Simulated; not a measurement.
# What CsSnI3 (model cell, started as cubic perovskite with Sn in the octahedra) distorts into, part 2 of 3

Which phase does CsSnI3 (model cell, started as cubic perovskite with Sn in the octahedra) fall into along its unstable mode, and how much energy does it gain?

DFT PBEsol, scalar-relativistic, plane waves, PAW; PAW set soft_1.

So far, highest frequency on the path or at a solved wavevector (cm⁻¹): step 2 (response at finite wavevector) 124. Also lowest frequency on the path (cm⁻¹): step 2 -20.5.

The structure was built from a prototype and need not be the compound's stable phase.

**4. The mode frozen in, largest atomic shift 0.6 Å**

The atoms are moved along the unstable eigenvector, the largest shift by 0.6 Å, with the cell fixed.

input.yaml reads:

```yaml
crystal:
  lattice:
    - [-6.1355631287, 0.0, 0.0]
    - [0.0, -6.1355631287, -6.1355631287]
    - [0.0, -6.1355631287, 6.1355631287]
  atoms:
    - { symbol: Cs, position: [0.0, 0.5, 0.5] }
    - { symbol: Cs, position: [0.0, 1.0, 1.0] }
    - { symbol: Sn, position: [0.5, 0.0, 0.5] }
    - { symbol: Sn, position: [0.5, 0.5, 0.0] }
    - { symbol: I, position: [0.5, 0.7988952674, 0.7988952674] }
    - { symbol: I, position: [0.5, 0.2011047326, 0.2011047326] }
    - { symbol: I, position: [0.5, 0.7011047326, 0.2988952674] }
    - { symbol: I, position: [0.5, 0.2988952674, 0.7011047326] }
    - { symbol: I, position: [1.0, 0.0, 0.5] }
    - { symbol: I, position: [1.0, 0.5, 0.0] }
kpoints:
  mp_grid: { grid: [6, 4, 4] }
hamiltonian:
  xc: pbesol
  pseudopotentials: { kind: paw, paw: { folder: soft_1 }, xc_functional: pbe }
scf:
  occupations: { method: gaussian, width: 0.01 }
output:
  forces: true
  stress: true
  eigenvalues: true
```

Launch:

```
> dft run input.yaml --threads 8 --pin off --max-ram 16384MiB --backend cpu --events-out ev --progress --plain --runs-dir out
```

Numbers of over 12 decimals in the logs are rounded to 6 here.

Log:

```text
[...]
Crystal: 10 atoms, lattice volume = 461.948 Å³
Basis set: ecut = 420 eV, 9053 PW (Γ), exchange–correlation on 90×120×120 points (8 copies of the dense FFT grid, shifted against one another)
Bands: 89, of which v1, the nominal top of the filled ones, is band 74 counted from 1 (73 counted from 0)
Symmetry: 16 space group operations
[...]
k-points: 24 of 96
[...]
k-point 0: bands = [... 70 lower, 3.3988, 3.3988, 3.5744, 4.5962, 6.3874, 6.3874, 7.7880, 8.6033, ... 8 higher]
  k-point 1: bands = [... 70 lower, 3.2584, 3.3949, 3.6130, 4.0849, 6.8334, 7.0458, 8.1013, 8.7949, ... 8 higher]
  k-point 2: bands = [... 70 lower, 3.3056, 3.3056, 3.6115, 3.6115, 7.8772, 7.8772, 8.1783, 8.1783, ... 8 higher]
  k-point 23: bands = [... 70 lower, 3.6894, 3.6894, 4.6837, 4.6837, 6.2790, 6.2790, 6.2920, 6.2920, ... 8 higher]
[key lines of the parts left out:]
SCF converged after 9 iterations
Free energy (F): -67675.191818 eV
Fermi energy:    5.655274 eV
P = ⅓ Tr σ = -0.2334 GPa (-2.334 kbar)
```

The job ended after 7.3 s (8 threads of Arm Neoverse V2, shared host; peak memory 2.1 GiB; 55 s of CPU time).

This step gave:

```
pressure                         : -0.2334 GPa
gap on the k-mesh                : 0.4141 eV
energy from the undistorted cell : -5.205 meV/atom
```

The energy, extrapolated to zero smearing, is -5.21 meV/atom against the undistorted cell.

The run ends at a pressure of -0.23 GPa, with forces up to 0.017 eV/Å.

**5. Energy along the mode, all amplitudes (two of the runs are shown above)**

An imaginary frequency means negative curvature, so the energy should fall and then rise again as anharmonic terms take over.

This step gave:

| Item | Value |
| --- | --- |
| depth at the lowest point sampled | 5.205 meV/atom |
| largest atomic shift at that point | 0.6 Å |

The energy from the parent by largest atomic shift:

```csv
largest atomic shift (Å),energy from the parent (meV/atom)
0.000,0
0.040,-0.057
0.080,-0.227
0.140,-0.678
0.220,-1.59
0.320,-3.02
0.450,-4.76
0.600,-5.21
```

Displacement at unit largest shift by atom:

```csv
atom,x (Å),y (Å),z (Å),size
Cs1,0.00,0.00,0.00,0.00
Cs2,0.00,0.00,0.00,0.00
Sn3,0.00,0.00,0.00,0.00
Sn4,0.00,0.00,0.00,0.00
I5,0.00,-1.00,0.00,1.00
I6,0.00,1.00,0.00,1.00
I7,0.00,0.00,1.00,1.00
I8,0.00,0.00,-1.00,1.00
I9,0.00,0.00,0.00,0.00
I10,0.00,0.00,0.00,0.00
```

The lowest of the steps tried is the last one, at 0.6 Å, 5.21 meV/atom below the parent; the bottom of the well need not coincide with a step.

**6. Relaxation from the frozen mode**

Starting from the lowest point found, all atoms and the cell are let go, so that strain and other modes of the same symmetry can join in.

input.yaml: that of step 4 with these lines changed.

```diff
@@ -27 +27,6 @@
   eigenvalues: true
+relax:
+  adjacent_minimum: "off"
+  f_tol: 0.002
+  max_steps: 120
+  cell: { stress_tol: 0.03 }
```

Log:

```text
[...]
Crystal: 10 atoms, lattice volume = 461.948 Å³
Basis set: ecut = 420 eV, 9053 PW (Γ), exchange–correlation on 90×120×120 points (8 copies of the dense FFT grid, shifted against one another)
Bands: 89, of which v1, the nominal top of the filled ones, is band 74 counted from 1 (73 counted from 0)
Symmetry: 16 space group operations
[...]
k-points: 24 of 96
[...]
SCF iter   1: F=—  HF=-67678.316021 eV  |F-HF|=—  |Δ(HF+E_count)|=         —  Δρ=2.57e-2  dr2=7.17e0  ethr=3.10e-3  ⟨swp⟩=8.0  Hψ=9070  notcnv=0  defer=23
[...]
SCF iter   9: F=-67675.191818 eV  HF=-67675.191818 eV  |F-HF|=5.66e-8  |Δ(HF+E_count)|=   6.12e-7  Δρ=1.98e-6  dr2=3.36e-8  ethr=6.76e-11  ⟨swp⟩=18.2  Hψ=13765  notcnv=0
SCF 1 converged in 9 iterations: F = -67675.191818 eV  dr2 = 3.36e-8
[...]
relax step   1: F+E_penalty+E_count = -67675.19181820 eV  Δ(F+E_penalty+E_count) = +0.000e0 eV  max|allowed force component| = 1.748e-2 eV/Å  Δτ_max = 0.0000 Å  P = -0.233 GPa  Ω = 461.948 Å³  (9 SCF iters, dr2 threshold 1.00e-7 eV, accepted)
Crystal: 10 atoms, lattice volume = 458.300 Å³
Basis set: ecut = 420 eV, 8965 PW (Γ), exchange–correlation on 90×120×120 points (8 copies of the dense FFT grid, shifted against one another)
[...]
SCF iter   5: F=-67675.210050 eV  HF=-67675.210050 eV  |F-HF|=3.85e-8  |Δ(HF+E_count)|=   2.40e-7  Δρ=4.43e-6  dr2=1.49e-7  ethr=4.50e-10  ⟨swp⟩=11.1  Hψ=10712  notcnv=0
SCF 2 converged in 5 iterations: F = -67675.210050 eV  dr2 = 1.49e-7
relax step   2: F+E_penalty+E_count = -67675.21004979 eV  Δ(F+E_penalty+E_count) = -1.823e-2 eV  max|allowed force component| = 5.275e-4 eV/Å  Δτ_max = 0.0048 Å  P = -0.122 GPa  Ω = 458.300 Å³  energy of the carried Pulay correction = +2.196e-4 eV  (5 SCF iters, dr2 threshold 6.66e-7 eV, accepted)
Crystal: 10 atoms, lattice volume = 453.989 Å³
Basis set: ecut = 420 eV, 8893 PW (Γ), exchange–correlation on 90×120×120 points (8 copies of the dense FFT grid, shifted against one another)
[...]
SCF iter   6: F=-67675.218452 eV  HF=-67675.218452 eV  |F-HF|=1.89e-8  |Δ(HF+E_count)|=   1.53e-7  Δρ=1.97e-6  dr2=1.92e-8  ethr=1.26e-10  ⟨swp⟩=9.8  Hψ=10129  notcnv=0
SCF 3 converged in 6 iterations: F = -67675.218452 eV  dr2 = 1.92e-8
[...]
relax step   3: F+E_penalty+E_count = -67675.21845220 eV  Δ(F+E_penalty+E_count) = -8.402e-3 eV  max|allowed force component| = 1.740e-2 eV/Å  Δτ_max = 0.0214 Å  P = +0.018 GPa  Ω = 453.989 Å³  energy of the carried Pulay correction = +4.815e-4 eV  (6 SCF iters, dr2 threshold 1.87e-7 eV, accepted)
[...]
relax step   4: F+E_penalty+E_count = -67675.21955679 eV  Δ(F+E_penalty+E_count) = -1.105e-3 eV  max|allowed force component| = 1.137e-2 eV/Å  Δτ_max = 0.0208 Å  P = +0.008 GPa  Ω = 453.781 Å³  energy of the carried Pulay correction = +4.942e-4 eV  (6 SCF iters, dr2 threshold 1.89e-8 eV, accepted)
[...]
relax step   5: F+E_penalty+E_count = -67675.22022042 eV  Δ(F+E_penalty+E_count) = -6.636e-4 eV  max|allowed force component| = 2.358e-3 eV/Å  Δτ_max = 0.0247 Å  P = -0.000 GPa  Ω = 453.472 Å³  energy of the carried Pulay correction = +5.130e-4 eV  (6 SCF iters, dr2 threshold 8.09e-9 eV, accepted)
[...]
relax step   6: F+E_penalty+E_count = -67675.22027182 eV  Δ(F+E_penalty+E_count) = -5.140e-5 eV  max|allowed force component| = 2.256e-4 eV/Å  Δτ_max = 0.0084 Å  P = -0.000 GPa  Ω = 453.290 Å³  energy of the carried Pulay correction = +5.241e-4 eV  (7 SCF iters, dr2 threshold 3.48e-10 eV, accepted)
[...]
SCF iter   6: F=-67675.219731 eV  HF=-67675.219731 eV  |F-HF|=1.46e-11  |Δ(HF+E_count)|=   1.54e-9  Δρ=3.07e-8  dr2=6.57e-12  ethr=1.00e-12  ⟨swp⟩=7.5  Hψ=9916  notcnv=0
SCF 7 converged in 6 iterations: F = -67675.219731 eV  dr2 = 6.57e-12
[...]
relax step   7: F+E_penalty+E_count = -67675.21973062 eV  Δ(F+E_penalty+E_count) = +5.412e-4 eV  max|allowed force component| = 2.143e-4 eV/Å  Δτ_max = 0.0000 Å  P = -0.000 GPa  Ω = 453.290 Å³  stress off target by 3.23e-4 GPa  SCF on the basis re-selected at this cell (its energy is not comparable with the rows above)  (6 SCF iters)
basis re-selected at this cell: Δ(F+E_penalty+E_count) = +5.412e-4 eV, ΔP = +0.000 GPa vs the last step (what re-selecting the basis moved, of the pressure what is left beyond the Pulay correction that the steps carried, after the strain that the cell walked since its last selection, with what the two solves' SCF thresholds leave and, on support functions, any second-order correction that the steps lacked; it is no m [...]
SCF converged after 6 iterations
Free energy (F): -67675.219731 eV
[...]
Internal energy: -67675.219731 eV  (E = F + TS)
E sigma→0 (E₀):  -67675.219731 eV
Fermi energy:    5.800066 eV
[...]
--- Forces (eV/Å), atoms counted from 1 ---
  atom   1  Cs    -0.00000000     0.00000000     0.00000000
  atom   2  Cs    -0.00000000     0.00000000     0.00000000
  atom   3  Sn     0.00000000     0.00000000    -0.00000000
  atom   4  Sn     0.00000000     0.00000000     0.00000000
  atom   5  I      0.00000000     0.00021433     0.00000000
  atom   6  I     -0.00000000    -0.00021433    -0.00000000
  atom   7  I      0.00000000    -0.00000000    -0.00021433
  atom   8  I     -0.00000000     0.00000000     0.00021433
  atom   9  I      0.00000000    -0.00000000     0.00000000
  atom  10  I      0.00000000     0.00000000     0.00000000
  max |Σ_I F_I| component: 2.60e-18 eV/Å
--- Stress (GPa, compression-positive) ---
        0.000323      -0.000000       0.000000
       -0.000000      -0.000268      -0.000000
        0.000000      -0.000000      -0.000268
  P = ⅓ Tr σ = -0.0001 GPa (-0.001 kbar)
--- Band table (eV; the first three rows and the last of 24) ---
  k-point 0: bands = [... 70 lower, 3.5968, 3.5968, 3.7286, 4.9086, 6.6252, 6.6252, 8.0025, 8.7416, ... 11 higher]
  k-point 1: bands = [... 70 lower, 3.4369, 3.5821, 3.8325, 4.3486, 7.0667, 7.3200, 8.3281, 8.9459, ... 11 higher]
  k-point 2: bands = [... 70 lower, 3.4442, 3.4442, 3.8578, 3.8578, 8.1190, 8.1190, 8.4755, 8.4755, ... 11 higher]
  k-point 23: bands = [... 70 lower, 3.8225, 3.8225, 4.8023, 4.8023, 6.4061, 6.4061, 6.5852, 6.5852, ... 11 higher]
--- Relaxed structure (6 steps of the walk, 6 accepted, 1 SCFs on fresh bases) ---
  F+E_penalty+E_count = -67675.21973062 eV   max|allowed force component| = 2.143e-4 eV/Å   (the final SCF, on the basis selected at the relaxed cell)
  cell:  # Å, volume = 453.2904 Å³
    - [-6.220166, 0, 0]
    - [0, -6.036320, -6.036320]
    - [0, -6.036320, 6.036320]
  atoms:
    - { symbol: Cs, position: [0, 0.5, 0.5] }
    - { symbol: Cs, position: [0, 1.0, 1.0] }
    - { symbol: Sn, position: [0.5, 0.0, 0.5] }
    - { symbol: Sn, position: [0.5, 0.5, 0.0] }
    - { symbol: I, position: [0.5, 0.805427, 0.805427] }
    - { symbol: I, position: [0.5, 0.194573, 0.194573] }
    - { symbol: I, position: [0.5, 0.694573, 0.305427] }
    - { symbol: I, position: [0.5, 0.305427, 0.694573] }
    - { symbol: I, position: [1.0, 0.0, 0.5] }
    - { symbol: I, position: [1.0, 0.5, 0.0] }
```

Elapsed: 52 s, on 8 threads; peak memory 2.2 GiB.

Step by step:

```csv
step,energy less that of the first step (eV),largest force component (eV/Å),pressure (GPa),volume (Å³)
1,0.0000,0.0175,-0.23,461.95
2,-0.0182,0.0005,-0.12,458.30
3,-0.0266,0.0174,0.02,453.99
4,-0.0277,0.0114,0.01,453.78
5,-0.0284,0.0024,0.00,453.47
6,-0.0285,0.0002,0.00,453.29
7*,-0.0279,0.0002,0.00,453.29
```

Relaxation steps marked * repeat the geometry before them on a plane-wave basis chosen anew for their cell, so energy and pressure can jump there.

The run keeps the 16 symmetry operations that it works with, so distortions that break them were not tested.

```csv
cell as run,before,after,change
a (Å),6.136,6.220,+1.4 %
b (Å),8.677,8.537,-1.6 %
c (Å),8.677,8.537,-1.6 %
volume (Å³/atom),46.19,45.33,-1.9 %
```

The atoms that moved most (Å, as changes of fractional coordinates times the final cell):

```csv
atom,dx,dy,dz,length
I5,0.000,-0.079,0.000,0.079
I7,0.000,0.000,0.079,0.079
I8,0.000,0.000,-0.079,0.079
I6,0.000,0.079,0.000,0.079
```

This step gave:

```yaml
pressure: -7.10e-5 GPa
gap_on_the_k_mesh: 0.2837 eV
volume_per_atom: 45.33 Å³
```

The distorted start has space group P4/mbm; the relaxation ends in P4/mbm.

**7. The new phase in its own primitive cell**

The relaxed structure is symmetrised, reduced to its primitive cell and relaxed tightly, as its phonons need.

input.yaml reads:

```yaml
crystal:
  lattice:
    - [8.536645256, 0.0, 0.0]
    - [0.0, 8.536645256, 0.0]
    - [0.0, 0.0, 6.2201664529]
  atoms:
    - { symbol: Cs, position: [0.5, 0.0, 0.0] }
    - { symbol: Cs, position: [0.0, 0.5, 0.0] }
    - { symbol: Sn, position: [0.0, 0.0, 0.5] }
    - { symbol: Sn, position: [0.5, 0.5, 0.5] }
    - { symbol: I, position: [0.8054268769, 0.3054268769, 0.5] }
    - { symbol: I, position: [0.1945731231, 0.6945731231, 0.5] }
    - { symbol: I, position: [0.6945731231, 0.8054268769, 0.5] }
    - { symbol: I, position: [0.3054268769, 0.1945731231, 0.5] }
    - { symbol: I, position: [0.0, 0.0, 0.0] }
    - { symbol: I, position: [0.5, 0.5, 0.0] }
kpoints:
  mp_grid: { grid: [4, 4, 6] }
hamiltonian:
  xc: pbesol
  pseudopotentials: { kind: paw, paw: { folder: soft_1 }, xc_functional: pbe }
scf:
  occupations: { method: fixed }
output:
  forces: true
  stress: true
  eigenvalues: true
relax:
  adjacent_minimum: "off"
  f_tol: 0.001
  max_steps: 60
  cell: { stress_tol: 0.01 }
```

Log:

```text
[...]
Crystal: 10 atoms, lattice volume = 453.290 Å³
Basis set: ecut = 420 eV, 8869 PW (Γ), exchange–correlation on 120×120×90 points (8 copies of the dense FFT grid, shifted against one another)
Bands: 89, of which v1, the nominal top of the filled ones, is band 74 counted from 1 (73 counted from 0)
Symmetry: 16 space group operations
[...]
k-points: 24 of 96
[...]
- { symbol: Cs, position: [0.0, 0.5, 0.0] }
    - { symbol: Sn, position: [0.0, 0.0, 0.5] }
    - { symbol: Sn, position: [0.5, 0.5, 0.5] }
    - { symbol: I, position: [0.8054268769, 0.3054268769, 0.5] }
    - { symbol: I, position: [0.1945731231, 0.6945731231, 0.5] }
    - { symbol: I, position: [0.6945731231, 0.8054268769, 0.5] }
    - { symbol: I, position: [0.3054268769, 0.1945731231, 0.5] }
    - { symbol: I, position: [0.0, 0.0, 0.0] }
    - { symbol: I, position: [0.5, 0.5, 0.0] }
[key lines of the parts left out:]
SCF converged after 8 iterations
Free energy (F): -67675.219731 eV
Fermi energy:    5.658198 eV
P = ⅓ Tr σ = -0.0001 GPa (-0.001 kbar)
```

Run time: 20 s. Hardware: 8 threads; peak memory 2.2 GiB.

Little changed from the start: no atom moved by 0.005 Å and no cell edge by 0.1 %.

Numbers from this step:

| Item | Value |
| --- | --- |
| direct gap on mesh | 0.2837 eV |

The largest force component left is 0.15 meV/Å and the pressure is 0.000 GPa, within the tolerances set. The cell now holds 45.33 Å³/atom.

[end of part 2 of 3]

[Logs are printed without paths, hosts, clocks, repeated set-up lines and the standing remarks that a program may print on its own settings, such as how far it seeks lower states.]

[Hosts, paths, dates, database ids (printed as entryN), source tags and the programs' standing remarks are cut or masked in the printed files.]
